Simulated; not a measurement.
# AlBAs2 (invented, CuAu-ordered zincblende type): band edges against volume, part 2 of 3

Aim: follow the gap, extrema and masses of AlBAs2 (invented, CuAu-ordered zincblende type) with volume. The cell was relaxed beforehand at this level; its volume lies 0.7 % over that of the starting entry.

DFT LDA, scalar-relativistic, plane waves, PAW.

So far, gap (eV): step 3 (effective masses) 0.533.

**5. Band mesh and path, occupations Gaussian, smearing width 0.01 eV**

Transport needs the bands over the whole zone. They are solved at fixed density on 12×12×8 points, with empty bands.

The input, input.yaml:

```yaml
crystal:
  lattice:
    - [3.6898312238, 0.0, 0.0]
    - [0.0, 3.6898312238, 0.0]
    - [0.0, 0.0, 5.4618508969]
  atoms:
    - { symbol: B, position: [0.0, 0.0, 0.0] }
    - { symbol: Al, position: [0.5, 0.5, 0.5] }
    - { symbol: As, position: [0.0, 0.5, 0.2115301213] }
    - { symbol: As, position: [0.5, 0.0, 0.7884698787] }
kpoints:
  mp_grid: { grid: [10, 10, 8] }
  band_path:
    path:
      - [[0.0, 0.0, 0.0], [0.0, 0.5, 0.0], [0.5, 0.5, 0.0], [0.0, 0.0, 0.0], [0.0, 0.0, 0.5], [0.0, 0.5, 0.5], [0.5, 0.5, 0.5], [0.0, 0.0, 0.5]]
      - [[0.0, 0.5, 0.0], [0.0, 0.5, 0.5]]
      - [[0.5, 0.5, 0.0], [0.5, 0.5, 0.5]]
    npoints: 8
hamiltonian:
  xc: lda
scf:
  occupations: { method: gaussian, width: 0.01 }
  n_extra_bands: 10
output:
  eigenvalues: true
  boltztrap: { nscf_kmesh: [12, 12, 8] }
checkpoint:
  read: start.run
  write: ck
  compress: false
  write_wavefunctions: false
  write_every: 100000
```

Command:

```console
> dft run input.yaml --threads 4 --pin off --max-ram 8192MiB --backend cpu --events-out ev --progress --plain --runs-dir out
```

Numbers of over 12 decimals in the logs are rounded to 6 here.

Output:

```text
[...]
Crystal: 4 atoms, lattice volume = 74.362 Å³
Basis set: ecut = 420 eV, 1451 PW (Γ)
Bands: 28, of which v1, the nominal top of the filled ones, is band 18 counted from 1 (17 counted from 0)
Symmetry: 8 space group operations
[...]
k-points: 105 of 800 (time reversal used)
[...]
SCF iter   2: F=-10210.054829 eV  HF=-10210.054829 eV  |F-HF|=5.82e-11  |Δ(HF+E_count)|=   1.77e-8  Δρ=2.38e-7  dr2=6.85e-11  ethr=1.00e-12  ⟨swp⟩=4.9  Hψ=9321  notcnv=0
SCF 1 converged in 2 iterations: F = -10210.054829 eV  dr2 = 6.85e-11
[...]
SCF converged after 2 iterations
Free energy (F): -10210.054829 eV
[...]
Internal energy: -10210.054829 eV  (E = F + TS)
E sigma→0 (E₀):  -10210.054829 eV
Fermi energy:    8.387171 eV
[...]
--- Band table (eV; the first three rows and the last of 105) ---
  k-point 0: bands = [... 14 lower, 4.6023, 7.6042, 8.0931, 8.0931, 8.7457, 8.7969, 10.8313, 11.3063, ... 6 higher]
  k-point 1: bands = [... 14 lower, 4.6389, 7.0344, 7.9158, 7.9158, 8.7650, 9.1291, 10.9625, 11.4354, ... 6 higher]
  k-point 2: bands = [... 14 lower, 4.7358, 6.0198, 7.5402, 7.5402, 8.8676, 9.5163, 10.9107, 12.1185, ... 6 higher]
  k-point 104: bands = [... 14 lower, 3.6142, 3.6819, 3.9638, 3.9638, 11.8911, 11.8911, 12.0554, 13.2069, ... 6 higher]
```

The job ended after 11 s (4 threads of Arm Neoverse V1, shared host; peak memory 0.52 GiB).

Electronic bands along the path, in eV, zero at the Fermi level of the run; v1 is the highest filled band, c1 the lowest empty one:

```tsv
point	v4	v3	v2	v1	c1	c2	c3	c4
Γ	-3.79	-0.78	-0.29	-0.29	0.36	0.41	2.44	2.92
halfway	-3.39	-3.30	-2.16	-0.51	0.85	2.71	3.44	3.48
X	-4.93	-4.12	-2.80	-0.99	1.59	3.35	3.71	4.60
halfway	-4.48	-4.17	-3.84	-2.70	1.27	2.17	2.78	3.12
M	-4.12	-3.77	-3.77	-3.10	0.53	0.53	0.95	1.06
halfway	-4.77	-3.93	-2.61	-2.20	1.13	2.71	4.05	4.14
Γ	-3.79	-0.78	-0.29	-0.29	0.36	0.41	2.44	2.92
halfway	-3.65	-2.37	-0.85	-0.85	0.48	1.13	2.52	3.73
Z	-3.48	-3.48	-1.32	-1.32	0.75	1.22	2.95	3.92
halfway	-3.16	-2.83	-2.31	-1.10	1.25	3.00	3.08	3.48
R	-2.74	-2.06	-1.99	-0.90	0.29	1.76	3.00	3.77
halfway	-4.73	-3.46	-2.87	-2.74	2.03	2.83	3.16	3.43
A	-4.77	-4.71	-4.42	-4.42	3.50	3.50	3.67	4.82
halfway	-4.44	-4.06	-2.26	-1.71	2.05	2.11	4.27	4.44
Z	-3.48	-3.48	-1.32	-1.32	0.75	1.22	2.95	3.92
jump to X	-4.93	-4.12	-2.80	-0.99	1.59	3.35	3.71	4.60
halfway	-3.25	-3.17	-2.77	-0.94	1.17	3.06	3.16	3.72
R	-2.74	-2.06	-1.99	-0.90	0.29	1.76	3.00	3.77
jump to M	-4.12	-3.77	-3.77	-3.10	0.53	0.53	0.95	1.06
halfway	-4.46	-4.13	-4.13	-3.87	1.61	1.61	1.92	2.40
A	-4.77	-4.71	-4.42	-4.42	3.50	3.50	3.67	4.82
```

The path shows an indirect gap of 0.59 eV (valence top at Γ, conduction bottom at R). The least direct gap is 0.65 eV.

**6. Effective masses, V/V0 1.06**

input.yaml, the sections that differ from step 5:

```yaml
kpoints:
  mp_grid: { grid: [10, 10, 8] }
output:
  eigenvalues: true
  eigenstates:
    kpoints:
      - [0.0, -0.5, -0.5]
      - [0.004698039, -0.5, -0.5]
      - [0.0, -0.495301961, -0.5]
      - [0.0, -0.5, -0.493045755]
      - [0.003322015, -0.496677985, -0.5]
      - [0.003322015, -0.503322015, -0.5]
      - [0.003322015, -0.5, -0.495082607]
      - [0.003322015, -0.5, -0.504917393]
      [... 204 more points cut here ...]
# crystal, hamiltonian, scf, checkpoint: as in step 5
```

Output:

```text
[...]
Crystal: 4 atoms, lattice volume = 74.362 Å³
Basis set: ecut = 420 eV, 1451 PW (Γ)
Bands: 28, of which v1, the nominal top of the filled ones, is band 18 counted from 1 (17 counted from 0)
Symmetry: 8 space group operations
[...]
k-points: 105 of 800 (time reversal used)
[...]
--- Band table (eV; the first three rows and the last of 105) ---
  k-point 0: bands = [... 14 lower, 4.6023, 7.6042, 8.0931, 8.0931, 8.7457, 8.7969, 10.8313, 11.3063, ... 6 higher]
  k-point 1: bands = [... 14 lower, 4.6389, 7.0344, 7.9158, 7.9158, 8.7650, 9.1291, 10.9625, 11.4354, ... 6 higher]
  k-point 2: bands = [... 14 lower, 4.7358, 6.0198, 7.5402, 7.5402, 8.8676, 9.5163, 10.9107, 12.1185, ... 6 higher]
  k-point 104: bands = [... 14 lower, 3.6142, 3.6819, 3.9638, 3.9638, 11.8911, 11.8911, 12.0554, 13.2069, ... 6 higher]
[key lines of the parts left out:]
SCF converged after 2 iterations
Free energy (F): -10210.054829 eV
Fermi energy:    8.387171 eV
```

Run time: 13 s. Hardware: 4 threads; peak memory 0.52 GiB; 50 s of CPU time.

At V/V0 = 1.06 the gap is 0.59 eV, from Γ to R, against 0.53 eV (Γ to Γ–M at 0.85) at 1.

**7. Another volume, V/V0 1.03**

The next volume of the series.

The cell differs from the one that the last finished run ended in (a 3.690 → 3.647 Å, b 3.690 → 3.647 Å, c 5.462 → 5.432 Å).

The input, input.yaml:

```yaml
crystal:
  lattice:
    - [3.6473169206, 0.0, 0.0]
    - [0.0, 3.6473169206, 0.0]
    - [0.0, 0.0, 5.4317178184]
  atoms:
    - { symbol: B, position: [0.0, 0.0, 0.0] }
    - { symbol: Al, position: [0.5, 0.5, 0.5] }
    - { symbol: As, position: [0.0, 0.5, 0.2106232941] }
    - { symbol: As, position: [0.5, 0.0, 0.7893767059] }
kpoints:
  mp_grid: { grid: [10, 10, 8] }
hamiltonian:
  xc: lda
scf:
  occupations: { method: gaussian, width: 0.02 }
output:
  forces: true
  stress: true
  eigenvalues: true
relax:
  adjacent_minimum: "off"
  f_tol: 0.001
  max_steps: 60
  cell: { stress_tol: 0.02, fix: [volume] }
```

Output:

```text
[...]
Crystal: 4 atoms, lattice volume = 72.258 Å³
Basis set: ecut = 420 eV, 1403 PW (Γ)
Bands: 22, of which v1, the nominal top of the filled ones, is band 18 counted from 1 (17 counted from 0)
Symmetry: 8 space group operations
[...]
k-points: 105 of 800 (time reversal used)
[...]
--- Relaxed structure (4 steps of the walk, 4 accepted, 1 SCFs on fresh bases) ---
[...]
cell:  # Å, volume = 72.2577 Å³
    - [3.651150, 0.0, 0]
    - [0.0, 3.651150, 0.0]
    - [0, 0.0, 5.420319]
  atoms:
    - { symbol: B, position: [0, 0.0, 0] }
    - { symbol: Al, position: [0.500000, 0.500000, 0.500000] }
    - { symbol: As, position: [0, 0.500000, 0.211080] }
    - { symbol: As, position: [0.500000, 0.0, 0.788920] }
[key lines of the parts left out:]
SCF converged after 4 iterations
Free energy (F): -10210.107221 eV
Fermi energy:    8.792758 eV
P = ⅓ Tr σ = -2.7723 GPa (-27.723 kbar)
```

Run time: 23 s. Hardware: 4 threads; peak memory 0.52 GiB; 90 s of CPU time.

Relaxation path:

```tsv
step	energy less that of the first step (eV)	largest force component (eV/Å)	pressure (GPa)	volume (Å³)
1	0.0000	0.0386	-2.81	72.26
2	-0.0002	0.0192	-2.77	72.26
3	-0.0002	0.0121	-2.77	72.26
4	-0.0003	0.0001	-2.77	72.26
5*	-0.0003	0.0000	-2.77	72.26
```

Relaxation steps marked * repeat the geometry before them on a plane-wave basis chosen anew for their cell, so energy and pressure can jump there.

Forces are held to the 8 operations that the run works with; a distortion that breaks them can't arise in this run.

```tsv
conventional cell, symmetrised	before	after	change
a (Å)	3.647	3.651	+0.1 %
b (Å)	3.647	3.651	+0.1 %
c (Å)	5.432	5.420	-0.2 %
volume (Å³/atom)	18.06	18.06	+0.0 %
```

The relaxed structure:

```cif
data_structure
_symmetry_space_group_name_H-M 'P 1'
_symmetry_Int_Tables_number 1
_cell_length_a 3.6512
_cell_length_b 3.6512
_cell_length_c 5.4203
_cell_angle_alpha 90.000
_cell_angle_beta 90.000
_cell_angle_gamma 90.000
_cell_volume 72.26
loop_
_atom_site_label
_atom_site_type_symbol
_atom_site_fract_x
_atom_site_fract_y
_atom_site_fract_z
_atom_site_occupancy
B1 B 0.00000 0.00000 0.00000 1
Al2 Al 0.50000 0.50000 0.50000 1
As3 As 0.00000 0.50000 0.21108 1
As4 As 0.50000 0.00000 0.78892 1
```

**8. Bands over the whole zone, occupations Gaussian, smearing width 0.01 eV**

The input, input.yaml:

```yaml
crystal:
  lattice:
    - [3.6511500946, 0.0, 0.0]
    - [0.0, 3.6511500946, 0.0]
    - [0.0, 0.0, 5.4203187856]
  atoms:
    - { symbol: B, position: [0.0, 0.0, 0.0] }
    - { symbol: Al, position: [0.5, 0.5, 0.5] }
    - { symbol: As, position: [0.0, 0.5, 0.2110796255] }
    - { symbol: As, position: [0.5, 0.0, 0.7889203745] }
kpoints:
  mp_grid: { grid: [10, 10, 8] }
  band_path:
    path:
      - [[0.0, 0.0, 0.0], [0.0, 0.5, 0.0], [0.5, 0.5, 0.0], [0.0, 0.0, 0.0], [0.0, 0.0, 0.5], [0.0, 0.5, 0.5], [0.5, 0.5, 0.5], [0.0, 0.0, 0.5]]
      - [[0.0, 0.5, 0.0], [0.0, 0.5, 0.5]]
      - [[0.5, 0.5, 0.0], [0.5, 0.5, 0.5]]
    npoints: 8
hamiltonian:
  xc: lda
scf:
  occupations: { method: gaussian, width: 0.01 }
  n_extra_bands: 10
output:
  eigenvalues: true
  boltztrap: { nscf_kmesh: [12, 12, 8] }
checkpoint:
  read: start.run
  write: ck
  compress: false
  write_wavefunctions: false
  write_every: 100000
```

Output:

```text
[...]
Crystal: 4 atoms, lattice volume = 72.258 Å³
Basis set: ecut = 420 eV, 1403 PW (Γ)
Bands: 28, of which v1, the nominal top of the filled ones, is band 18 counted from 1 (17 counted from 0)
Symmetry: 8 space group operations
[...]
k-points: 105 of 800 (time reversal used)
[...]
--- Band table (eV; the first three rows and the last of 105) ---
  k-point 0: bands = [... 14 lower, 4.8821, 7.9698, 8.4920, 8.4920, 9.0931, 9.2478, 11.3921, 11.6998, ... 6 higher]
  k-point 1: bands = [... 14 lower, 4.9189, 7.4206, 8.3085, 8.3085, 9.1192, 9.5417, 11.4221, 11.9431, ... 6 higher]
  k-point 2: bands = [... 14 lower, 5.0162, 6.4045, 7.9220, 7.9220, 9.2271, 9.9117, 11.3076, 12.6563, ... 6 higher]
  k-point 104: bands = [... 14 lower, 3.8462, 3.9146, 4.2127, 4.2127, 12.2657, 12.2657, 12.4016, 13.6943, ... 6 higher]
[key lines of the parts left out:]
SCF converged after 6 iterations
Free energy (F): -10210.107221 eV
Fermi energy:    8.792585 eV
```

Run time: 12 s. Hardware: 4 threads; peak memory 0.51 GiB; 47 s of CPU time.

The electronic bands at the labelled points (eV, zero at the Fermi level of the run; v1 is the highest filled band, c1 the lowest empty one):

```tsv
point	v4	v3	v2	v1	c1	c2	c3	c4
Γ	-3.91	-0.82	-0.30	-0.30	0.30	0.46	2.60	2.91
halfway	-3.50	-3.36	-2.25	-0.52	0.85	2.74	3.46	3.51
X	-5.09	-4.27	-2.90	-1.01	1.65	3.31	3.71	4.64
halfway	-4.64	-4.33	-3.98	-2.80	1.22	2.13	2.80	3.13
M	-4.27	-3.90	-3.90	-3.21	0.44	0.44	0.88	1.03
halfway	-4.95	-3.99	-2.71	-2.28	1.07	2.74	4.09	4.20
Γ	-3.91	-0.82	-0.30	-0.30	0.30	0.46	2.60	2.91
halfway	-3.78	-2.39	-0.87	-0.87	0.43	1.12	2.52	3.86
Z	-3.61	-3.61	-1.36	-1.36	0.71	1.20	2.96	3.91
halfway	-3.27	-2.92	-2.39	-1.12	1.29	3.00	3.05	3.62
R	-2.84	-2.15	-2.07	-0.91	0.35	1.84	2.97	3.78
halfway	-4.88	-3.55	-2.98	-2.83	2.02	2.85	3.12	3.41
A	-4.95	-4.88	-4.58	-4.58	3.47	3.47	3.61	4.90
halfway	-4.59	-4.18	-2.35	-1.77	2.07	2.09	4.32	4.51
Z	-3.61	-3.61	-1.36	-1.36	0.71	1.20	2.96	3.91
jump to X	-5.09	-4.27	-2.90	-1.01	1.65	3.31	3.71	4.64
halfway	-3.35	-3.29	-2.87	-0.96	1.24	3.12	3.14	3.75
R	-2.84	-2.15	-2.07	-0.91	0.35	1.84	2.97	3.78
jump to M	-4.27	-3.90	-3.90	-3.21	0.44	0.44	0.88	1.03
halfway	-4.63	-4.28	-4.28	-4.00	1.55	1.55	1.86	2.39
A	-4.95	-4.88	-4.58	-4.58	3.47	3.47	3.61	4.90
```

On this path the gap is direct, 0.60 eV, with the valence top at Γ and the conduction bottom at Γ.

**9. Curvature at the band edges, V/V0 1.03**

input.yaml, the sections that differ from step 8:

```yaml
kpoints:
  mp_grid: { grid: [10, 10, 8] }
output:
  eigenvalues: true
  eigenstates:
    kpoints:
      - [0.0, 0.0, 0.0]
      - [0.004648789, 0.0, 0.0]
      - [0.0, 0.004648789, 0.0]
      - [0.0, 0.0, 0.006901364]
      - [0.00328719, 0.00328719, 0.0]
      - [0.00328719, -0.00328719, 0.0]
      - [0.00328719, 0.0, 0.004880001]
      - [0.00328719, 0.0, -0.004880001]
      [... 204 more points cut here ...]
# crystal, hamiltonian, scf, checkpoint: as in step 8
```

Output:

```text
[...]
Crystal: 4 atoms, lattice volume = 72.258 Å³
Basis set: ecut = 420 eV, 1403 PW (Γ)
Bands: 28, of which v1, the nominal top of the filled ones, is band 18 counted from 1 (17 counted from 0)
Symmetry: 8 space group operations
[...]
k-points: 105 of 800 (time reversal used)
[...]
--- Band table (eV; the first three rows and the last of 105) ---
  k-point 0: bands = [... 14 lower, 4.8821, 7.9698, 8.4920, 8.4920, 9.0931, 9.2478, 11.3921, 11.6998, ... 6 higher]
  k-point 1: bands = [... 14 lower, 4.9189, 7.4206, 8.3085, 8.3085, 9.1192, 9.5417, 11.4221, 11.9431, ... 6 higher]
  k-point 2: bands = [... 14 lower, 5.0162, 6.4045, 7.9220, 7.9220, 9.2271, 9.9117, 11.3076, 12.6563, ... 6 higher]
  k-point 104: bands = [... 14 lower, 3.8462, 3.9146, 4.2127, 4.2127, 12.2657, 12.2657, 12.4016, 13.6943, ... 6 higher]
[key lines of the parts left out:]
SCF converged after 6 iterations
Free energy (F): -10210.107221 eV
Fermi energy:    8.792585 eV
```

Run time: 14 s. Hardware: 4 threads; peak memory 0.51 GiB.

At V/V0 = 1.03 the gap is 0.60 eV, from Γ to Γ, against 0.59 eV (Γ to R) at 1.06.

**10. Another volume, V/V0 0.97**

The next volume of the series.

The cell differs from the one that the last finished run ended in (a 3.651 → 3.575 Å, b 3.651 → 3.575 Å, c 5.420 → 5.324 Å).

The input, input.yaml:

```yaml
crystal:
  lattice:
    - [3.5750737446, 0.0, 0.0]
    - [0.0, 3.5750737446, 0.0]
    - [0.0, 0.0, 5.3241306372]
  atoms:
    - { symbol: B, position: [0.0, 0.0, 0.0] }
    - { symbol: Al, position: [0.5, 0.5, 0.5] }
    - { symbol: As, position: [0.0, 0.5, 0.2106232941] }
    - { symbol: As, position: [0.5, 0.0, 0.7893767059] }
kpoints:
  mp_grid: { grid: [10, 10, 8] }
hamiltonian:
  xc: lda
scf:
  occupations: { method: gaussian, width: 0.02 }
output:
  forces: true
  stress: true
  eigenvalues: true
relax:
  adjacent_minimum: "off"
  f_tol: 0.001
  max_steps: 60
  cell: { stress_tol: 0.02, fix: [volume] }
```

Output:

```text
[...]
Crystal: 4 atoms, lattice volume = 68.049 Å³
Basis set: ecut = 420 eV, 1293 PW (Γ)
Bands: 22, of which v1, the nominal top of the filled ones, is band 18 counted from 1 (17 counted from 0)
Symmetry: 8 space group operations
[...]
k-points: 105 of 800 (time reversal used)
[...]
--- Relaxed structure (4 steps of the walk, 4 accepted, 1 SCFs on fresh bases) ---
[...]
cell:  # Å, volume = 68.0485 Å³
    - [3.570928, 0, 0]
    - [0, 3.570928, 0.0]
    - [0, 0.0, 5.336500]
  atoms:
    - { symbol: B, position: [0, 0, 0] }
    - { symbol: Al, position: [0.500000, 0.500000, 0.500000] }
    - { symbol: As, position: [0, 0.500000, 0.210166] }
    - { symbol: As, position: [0.500000, 0, 0.789834] }
[key lines of the parts left out:]
SCF converged after 4 iterations
Free energy (F): -10210.105233 eV
Fermi energy:    9.592486 eV
P = ⅓ Tr σ = 3.2337 GPa (32.337 kbar)
```

It took 19 s on 4 threads; peak memory 0.5 GiB; 73 s of CPU time.

Step by step:

```tsv
step	energy less that of the first step (eV)	largest force component (eV/Å)	pressure (GPa)	volume (Å³)
1	0.0000	0.0439	3.28	68.05
2	-0.0003	0.0238	3.23	68.05
3	-0.0003	0.0135	3.23	68.05
4	-0.0003	0.0001	3.23	68.05
5*	-0.0003	0.0001	3.23	68.05
```

Relaxation steps marked * repeat the geometry before them on a plane-wave basis chosen anew for their cell, so energy and pressure can jump there.

Forces are held to the 8 operations that the run works with; a distortion that breaks them can't arise in this run.

```tsv
conventional cell, symmetrised	before	after	change
a (Å)	3.575	3.571	-0.1 %
b (Å)	3.575	3.571	-0.1 %
c (Å)	5.324	5.337	+0.2 %
volume (Å³/atom)	17.01	17.01	+0.0 %
```

**11. Bands over the whole zone, occupations Gaussian, smearing width 0.01 eV (run 2)**

The input, input.yaml:

```yaml
crystal:
  lattice:
    - [3.5709279533, 0.0, 0.0]
    - [0.0, 3.5709279533, 0.0]
    - [0.0, 0.0, 5.3365002777]
  atoms:
    - { symbol: B, position: [0.0, 0.0, 0.0] }
    - { symbol: Al, position: [0.5, 0.5, 0.5] }
    - { symbol: As, position: [0.0, 0.5, 0.2101659622] }
    - { symbol: As, position: [0.5, 0.0, 0.7898340378] }
kpoints:
  mp_grid: { grid: [10, 10, 8] }
  band_path:
    path:
      - [[0.0, 0.0, 0.0], [0.0, 0.5, 0.0], [0.5, 0.5, 0.0], [0.0, 0.0, 0.0], [0.0, 0.0, 0.5], [0.0, 0.5, 0.5], [0.5, 0.5, 0.5], [0.0, 0.0, 0.5]]
      - [[0.0, 0.5, 0.0], [0.0, 0.5, 0.5]]
      - [[0.5, 0.5, 0.0], [0.5, 0.5, 0.5]]
    npoints: 8
hamiltonian:
  xc: lda
scf:
  occupations: { method: gaussian, width: 0.01 }
  n_extra_bands: 10
output:
  eigenvalues: true
  boltztrap: { nscf_kmesh: [12, 12, 8] }
checkpoint:
  read: start.run
  write: ck
  compress: false
  write_wavefunctions: false
  write_every: 100000
```

Output:

```text
[...]
Crystal: 4 atoms, lattice volume = 68.049 Å³
Basis set: ecut = 420 eV, 1293 PW (Γ)
Bands: 28, of which v1, the nominal top of the filled ones, is band 18 counted from 1 (17 counted from 0)
Symmetry: 8 space group operations
[...]
k-points: 105 of 800 (time reversal used)
[...]
--- Band table (eV; the first three rows and the last of 105) ---
  k-point 0: bands = [... 14 lower, 5.4973, 8.7655, 9.3646, 9.3646, 9.8535, 10.1855, 12.5539, 12.6070, ... 6 higher]
  k-point 1: bands = [... 14 lower, 5.5343, 8.2510, 9.1674, 9.1674, 9.8900, 10.4212, 12.3435, 12.9039, ... 6 higher]
  k-point 2: bands = [... 14 lower, 5.6320, 7.2320, 8.7577, 8.7577, 10.0115, 10.7628, 12.1571, 13.6045, ... 6 higher]
  k-point 104: bands = [... 14 lower, 4.3519, 4.4216, 4.7571, 4.7571, 13.0649, 13.0649, 13.1447, 14.7007, ... 6 higher]
[key lines of the parts left out:]
SCF converged after 6 iterations
Free energy (F): -10210.105233 eV
Fermi energy:    9.592713 eV
```

Wall time 10 s (4 threads); peak memory 0.5 GiB.

**12. Effective masses, V/V0 0.97**

input.yaml, the sections that differ from step 11:

```yaml
kpoints:
  mp_grid: { grid: [10, 10, 8] }
output:
  eigenvalues: true
  eigenstates:
    kpoints:
      - [0.423574018, 0.423574018, 0.0]
      - [0.428120664, 0.423574018, 0.0]
      - [0.423574018, 0.428120664, 0.0]
      - [0.423574018, 0.423574018, 0.006794643]
      - [0.426788982, 0.426788982, 0.0]
      - [0.426788982, 0.420359053, 0.0]
      - [0.426788982, 0.423574018, 0.004804538]
      - [0.426788982, 0.423574018, -0.004804538]
      [... 204 more points cut here ...]
# crystal, hamiltonian, scf, checkpoint: as in step 11
```

Output:

```text
[...]
Crystal: 4 atoms, lattice volume = 68.049 Å³
Basis set: ecut = 420 eV, 1293 PW (Γ)
Bands: 28, of which v1, the nominal top of the filled ones, is band 18 counted from 1 (17 counted from 0)
Symmetry: 8 space group operations
[...]
k-points: 105 of 800 (time reversal used)
[...]
--- Band table (eV; the first three rows and the last of 105) ---
  k-point 0: bands = [... 14 lower, 5.4973, 8.7655, 9.3646, 9.3646, 9.8535, 10.1855, 12.5539, 12.6070, ... 6 higher]
  k-point 1: bands = [... 14 lower, 5.5343, 8.2510, 9.1674, 9.1674, 9.8900, 10.4212, 12.3435, 12.9039, ... 6 higher]
  k-point 2: bands = [... 14 lower, 5.6320, 7.2320, 8.7577, 8.7577, 10.0115, 10.7628, 12.1571, 13.6045, ... 6 higher]
  k-point 104: bands = [... 14 lower, 4.3519, 4.4216, 4.7571, 4.7571, 13.0649, 13.0649, 13.1447, 14.7007, ... 6 higher]
[key lines of the parts left out:]
SCF converged after 6 iterations
Free energy (F): -10210.105233 eV
Fermi energy:    9.592713 eV
```

It took 12 s on 4 threads; peak memory 0.5 GiB; 46 s of CPU time.

At V/V0 = 0.97 the gap is 0.44 eV, from Γ to Γ–M at 0.85, against 0.60 eV (Γ to Γ) at 1.03.

(Continued in part 3 of 3.)

[Launcher and loader lines and one remark on files are left out of these logs.]

[Logs are printed without paths, hosts, clocks, repeated set-up lines and the standing remarks that a program may print on its own settings, such as how far it seeks lower states.]

[Hosts, paths, dates, database ids (printed as entryN), source tags and the programs' standing remarks are cut or masked in the printed files.]
